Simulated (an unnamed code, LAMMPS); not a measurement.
# A vacancy of Ti at several sites of glassy 29TiO2-71Al2O3 (mol %) (137 atoms), part 2 of 3

Aim: make a vacancy of Ti at several sites of glassy 29TiO2-71Al2O3 (mol %) (137 atoms), relax each, and compare their energies.

unnamed code; Kohn-Sham DFT, LDA, PAW (set soft_2), plane waves.

The cell: 9 Ti, 44 Al and 84 O. The quench rate of 1000 K/ps is orders of magnitude faster than experiment. The starting topology of bonds comes from the classical model. Only the Γ point is sampled, in a cell whose shortest periodic width is 11 Å.

So far. Step 2 (Single point at the start): The r.m.s. force at the start is 0.94 eV/Å. Step 3 (Relaxation): The relaxation converged after 9 steps, 9.03 eV below its start, with a largest force component of 0.048 eV/Å.

### 4. Single point at the relaxed geometry

One more single point at the end of the walk gives the fuller output and checks the residual forces.

Input file input.yaml:

```yaml
crystal:
  lattice:
    - [11.39091, 0.0, 0.0]
    - [0.0, 11.39091, 0.0]
    - [0.0, 0.0, 11.39091]
  atoms:
    - { symbol: Ti, position: [0.77351, 0.98249, 0.03388] }
    - { symbol: Ti, position: [0.52088, 0.71097, 0.83506] }
    - { symbol: Ti, position: [0.80753, 0.00117, 0.30645] }
    - { symbol: Ti, position: [0.3721, 0.82951, 0.54832] }
    - { symbol: Ti, position: [0.26657, 0.54911, 0.12497] }
    - { symbol: Ti, position: [0.5638, 0.22219, 0.30441] }
    [... 125 atom lines left out ...]
    - { symbol: O, position: [0.58721, 0.83842, 0.79294] }
    - { symbol: O, position: [0.92678, 0.69303, 0.20734] }
    - { symbol: O, position: [0.73409, 0.7753, 0.57192] }
    - { symbol: O, position: [0.31776, 0.93756, 0.66127] }
    - { symbol: O, position: [0.8851, 0.20412, 0.80944] }
    - { symbol: O, position: [0.22548, 0.16971, 0.20351] }
kpoints:
  mp_grid: { grid: [1, 1, 1] }
hamiltonian:
  xc: lda
scf:
  occupations: { method: fixed }
output:
  forces: true
  stress: true
  populations: true
  dos:
    method: { smearing: { sigma: 0.08 } }
    de: 0.1
    projected: { site_lists: { Al: [Al], O: [O], Ti: [Ti] } }
  eigenvalues: true
  write_density: true
  write_potential: true
  volumetric_format: npy
  elf: true
```

Run with:

```sh
$ dft run input.yaml --threads 4 --pin off --max-ram 8192MiB --backend cpu --events-out ev --progress --plain --runs-dir out
```

Output:

```text
[...]
Crystal: 137 atoms, lattice volume = 1478.003 Å³
Basis set: ecut = 420 eV, 28887 PW (Γ)
Bands: 509, of which v1, the nominal top of the filled ones, is band 372 counted from 1 (371 counted from 0)
Symmetry: 1 space group operations
[...]
k-points: 1
[...]
SCF iter   1: F=—  HF=-91456.290050 eV  |F-HF|=—  |Δ(HF+E_count)|=         —  Δρ=1.61e-2  dr2=3.64e0  ethr=1.77e-3  ⟨swp⟩=5.0  Hψ=1795  notcnv=0  defer=134
[...]
SCF iter  13: F=-91455.297085 eV  HF=-91455.297085 eV  |F-HF|=3.65e-9  |Δ(HF+E_count)|=   8.29e-9  Δρ=9.35e-7  dr2=1.42e-8  ethr=1.34e-11  ⟨swp⟩=7.0  Hψ=2584  notcnv=0
SCF 1 converged in 13 iterations: F = -91455.297085 eV  dr2 = 1.42e-8
[...]
SCF converged after 13 iterations
Free energy (F): -91455.297085 eV
[...]
Internal energy: -91455.297085 eV  (E = F + TS)
E sigma→0 (E₀):  -91455.297085 eV
Fermi energy:    5.548134 eV
[...]
--- Forces (eV/Å), atoms counted from 1 ---
  atom   1  Ti    -0.01739677    -0.00247920    -0.02164134
  atom   2  Ti    -0.00695350     0.00737255     0.00577864
  atom   3  Ti     0.01722303     0.01145823     0.02053538
  atom   4  Ti    -0.00820450     0.00299290     0.01487612
  atom   5  Ti    -0.00215982    -0.01455939    -0.00919575
  atom   6  Ti    -0.01938603    -0.02262154    -0.00875696
  atom   7  Ti    -0.00263048     0.01486028    -0.00585961
  atom   8  Ti    -0.02237229     0.02134369    -0.04784592
  atom   9  Ti    -0.01624088     0.01080433     0.00308211
  atom  10  Al    -0.02083775    -0.00035528     0.00721200
  atom  11  Al    -0.00982269     0.00107458    -0.01370235
  atom  12  Al     0.00819350     0.00640726    -0.00481429
  atom  13  Al     0.00086537    -0.00907384    -0.01106310
  atom  14  Al     0.00721917    -0.02860976     0.00240739
[...]
atom 136  O      0.00146868    -0.00170135    -0.00269727
  atom 137  O      0.00535983     0.00372753     0.02289817
  max |Σ_I F_I| component: 1.02e-4 eV/Å
--- Stress (GPa, compression-positive) ---
       -4.225745      -0.193852       1.684641
       -0.193852      -0.857799       0.904307
        1.684641       0.904307      -0.248314
  P = ⅓ Tr σ = -1.7773 GPa (-17.773 kbar)
--- Band table (eV) ---
[...]
--- Löwdin populations: 137 sites ---
  site symbol       q [e]
     0     Ti     10.6705
     1     Ti     10.6048
     2     Ti     10.6445
[...]
136      O      6.7647
  spilling = 0.007239 (of n_electrons = 744.000000)
```

Wall time 37 s (4 threads of Arm Neoverse V2, shared host); peak memory 2.2 GiB; 2.4 min of CPU time.

Read from the output:

```yaml
free_energy: -91455.2971 eV
free_energy_per_atom: -667.5569 eV/atom
scf_cycles: 13
pressure: -1.777 GPa
r_m_s_force_component: 0.01041 eV/Å
longest_force: 0.05697 eV/Å
fermi_energy: 5.548 eV
spacing_of_highest_filled_and_lowest_empty_level: 2.826 eV
spilling_of_the_projection: 0.007239
```

Löwdin charges by element and coordination (they lack the spilled electrons, 0.039 e an atom on average):

```
element  coordination  atoms  mean charge (e)  spread   least    most
     Al           all     44             1.28   0.039    1.19    1.34
     Al             4     25             1.31  0.0231    1.26    1.34
     Al             5     12             1.28  0.0287    1.23    1.33
     Al             6      7             1.22  0.0201    1.19    1.25
      O           all     84           -0.755  0.0793  -0.834  -0.517
      O             2     10           -0.603  0.0477  -0.681  -0.517
      O             3     69           -0.775   0.059  -0.834  -0.625
      O             4      5           -0.782  0.0141  -0.795  -0.757
     Ti           all      9             1.37   0.024    1.33    1.40
     Ti             4      2             1.36  0.0314    1.33    1.39
     Ti             5      5             1.37  0.0204    1.34    1.40
     Ti             6      2             1.37  0.0219    1.35    1.40
```

Density of states as counts of states in windows of 1 eV (from the Fermi level), total and the larger projections:

```
from (eV)  to (eV)  total   O p  Ti d  Al p
      -10       -7    0.0   0.0   0.0   0.0
       -7       -6   34.8  25.8   0.5   2.3
       -6       -5   48.4  36.1   1.4   4.8
       -5       -4   73.3  56.7   3.5   8.4
       -4       -3   95.7  78.8   5.7   7.1
       -3       -2   95.0  83.8   4.0   3.9
       -2       -1   94.2  86.9   2.7   2.1
       -1        0   61.8  58.6   1.1   0.8
        0        1    0.8   0.8   0.0   0.0
        1        2    0.0   0.0   0.0   0.0
        2        3    2.1   0.3   1.8   0.0
        3        4   31.7   4.7  24.3   0.8
        4        5   28.9   5.0  19.5   1.0
```

The curve was stored every 0.100 eV, coarse against its broadening of 0.08 eV, so these counts are rough.

With fixed occupations the program's Fermi level is the highest filled level; weight inside the gap is the broadening of levels at its edges.

Between -26 and -10 eV lie 168 more states.

The stored curve holds about 672 of the 744 electrons; the rest, give or take the few that broadening carries across the Fermi level, lie in deeper levels below its range.

The levels nearest the highest filled one (over half full), pooled over k-points and spins:

```
level less the highest filled one (eV)  occupation
                                -0.284           2
                                -0.255           2
                                -0.228           2
                                -0.122           2
                               -0.0711           2
                                     0           2
                                  2.83           0
                                  3.12           0
                                  3.13           0
                                  3.33           0
                                  3.41           0
                                  3.51           0
```

Electrostatic potential energy in the ac plane at fractional y = 0.213, with atoms of Ti and Al and O within 0.2 Å of it. With pseudopotentials it is smooth inside the atoms' cores, unlike the true potential.

Ten even steps from '_' (-31 eV) to '@' (13 eV), each cell a mean:
```
++%%%%@@@@@@%%########%%@@@@@@%%==..::##@@@@@@@@%%##%%**++####++
**%%**++%%%%##++++++++##@@@@@@@@@@%%@@@@@@@@@@@@@@@@@@##++++++++
%%%%####%%%%**==####==**%%@@@@@@@@@@@@@@@@@@@@@@@@@@@@%%##****##
@@@@%%%%%%%%##++++++++##@@@@@@@@@@@@@@@@@@@@%%######%%--..::##@@
@@%%####%%%%%%##****##%%@@@@@@@@@@@@@@@@%%%%++====++**______**@@
%%######%%%%@@@@@@@@@@@@@@@@@@@@@@@@@@%%****++++++++**++--==%%%%
%%%%##%%%%@@@@@@@@@@@@@@@@%%%%%%%%@@@@%%%%##**++++**##%%##****##
**%%%%@@@@@@@@@@@@@@@@%%%%%%%%%%%%%%%%%%##%%%%######%%##++==++==
**%%@@@@@@@@@@@@@@@@%%%%%%++::--####**++++**%%**..__::**++++++==
##@@@@@@@@@@@@@@@@%%%%%%%%--__..**##++====++##==____..##**++++++
@@@@@@@@@@@@@@@@%%##**##%%##++**%%%%**++++**%%%%==--++%%%%####%%
@@@@@@@@@@@@@@%%##++====**%%@@@@@@@@%%##**##%%%%**++++**##%%@@@@
@@@@@@@@@@@@@@%%**======++%%@@@@@@@@%%::__..****==****==**%%@@@@
@@@@@@@@@@@@@@@@##**++++##%%@@@@@@%%##..____++**++****==**%%@@@@
@@@@@@@@@@@@@@@@%%%%%%%%%%%%%%%%##**++====++%%%%**++++**%%@@@@@@
@@@@@@@@@@@@@@@@%%%%%%%%%%##%%##--..__..++%%@@@@%%++::++%%@@@@@@
@@@@@@@@@@@@@@%%%%##%%%%@@%%%%**..______--##@@@@%%::__..%%@@@@@@
@@%%%%%%@@@@%%########%%@@@@%%##--..__..++%%@@@@%%++--++%%@@@@@@
%%%%%%%%%%%%==::--##%%%%@@@@@@%%##**++**%%@@@@@@##**++**##@@@@%%
--##%%%%@@@@**--++%%@@@@@@@@@@@@@@@@@@@@@@@@@@%%##++==++####--..
__**@@@@@@@@@@@@@@@@@@@@@@@@@@@@@@@@@@@@@@@@@@@@##**++**##++____
++%%@@@@@@@@@@@@@@@@@@@@@@@@@@@@@@@@@@@@@@@@@@@@%%####%%%%%%==::
%%@@@@@@@@@@@@@@@@@@@@@@@@@@@@@@++::==%%%%%%@@%%--..--%%####**##
##%%@@@@@@@@@@@@@@@@@@@@@@@@@@##..____++%%%%@@%%--__::##++++++++
```
Columns run along a (11.4 Å; values clipped at the 3rd and 97th percentile), rows up along c (11.4 Å). Atoms in or near the plane, at fractional coordinates: Ti at (0.56, 0.30), Al at (0.93, 0.97), Al at (0.81, 0.45), Al at (0.27, 0.89), O at (0.78, 0.61), O at (0.64, 0.44), O at (0.97, 0.14), O at (0.54, 0.01), O at (0.89, 0.81).

ELF in the ac plane at fractional y = 0.213, with atoms of Ti and Al and O within 0.2 Å of it. It is the smooth field of the valence electrons, not physical close to the nuclei.

Values, 13 rows by 16 columns, each cell a mean:
```
0.54 0.76 0.60 0.16 0.39 0.62 0.22 0.33 0.73 0.66 0.20 0.22 0.50 0.44 0.10 0.03
0.35 0.64 0.48 0.13 0.03 0.11 0.17 0.07 0.12 0.11 0.09 0.06 0.16 0.51 0.73 0.38
0.17 0.26 0.13 0.48 0.53 0.15 0.24 0.12 0.09 0.56 0.68 0.31 0.28 0.77 0.63 0.52
0.36 0.48 0.14 0.45 0.50 0.11 0.14 0.23 0.13 0.46 0.61 0.29 0.24 0.37 0.54 0.25
0.21 0.11 0.04 0.07 0.09 0.11 0.60 0.78 0.47 0.13 0.15 0.51 0.69 0.70 0.16 0.06
0.15 0.09 0.07 0.37 0.44 0.18 0.64 0.77 0.50 0.13 0.17 0.50 0.69 0.67 0.21 0.23
0.23 0.04 0.06 0.34 0.55 0.12 0.22 0.24 0.15 0.65 0.71 0.44 0.24 0.15 0.43 0.62
0.15 0.23 0.05 0.09 0.11 0.27 0.57 0.32 0.14 0.62 0.68 0.60 0.17 0.25 0.22 0.19
0.41 0.48 0.07 0.10 0.11 0.42 0.75 0.46 0.43 0.41 0.26 0.17 0.70 0.78 0.49 0.05
0.12 0.08 0.26 0.66 0.62 0.20 0.29 0.13 0.41 0.43 0.22 0.15 0.65 0.78 0.37 0.16
0.62 0.13 0.47 0.80 0.74 0.23 0.02 0.02 0.04 0.17 0.48 0.23 0.14 0.17 0.48 0.70
0.73 0.21 0.15 0.35 0.20 0.11 0.05 0.17 0.41 0.27 0.12 0.22 0.62 0.44 0.45 0.70
0.23 0.16 0.10 0.05 0.39 0.65 0.25 0.47 0.68 0.73 0.30 0.55 0.78 0.77 0.23 0.33
```
Columns run along a (11.4 Å), rows up along c (11.4 Å). Atoms in or near the plane, at fractional coordinates: Ti at (0.56, 0.30), Al at (0.93, 0.97), Al at (0.81, 0.45), Al at (0.27, 0.89), O at (0.78, 0.61), O at (0.64, 0.44), O at (0.97, 0.14), O at (0.54, 0.01), O at (0.89, 0.81).

Filled and empty levels are parted by 2.83 eV (at Γ alone); a local or semilocal functional tends to put such gaps too low. In a disordered cell it changes from sample to sample, and tail or defect levels can set it. Mean Löwdin charges: Al +1.28, O -0.76, Ti +1.37 e (they miss 0.72 % of the electrons, so they add up to more than the cell's charge). The largest share in the top eV of filled states is O p (96 % of the projected weight), and in the lowest eV of empty states Ti d (79 % of the projected weight).

(Part 2 of 3 ends here.)

[Logs are printed without paths, hosts, clocks, repeated set-up lines and the standing remarks that a program may print on its own settings, such as how far it seeks lower states.]

[Hosts, paths, dates, database ids (printed as entryN), source tags and the programs' standing remarks are cut or masked in the printed files.]
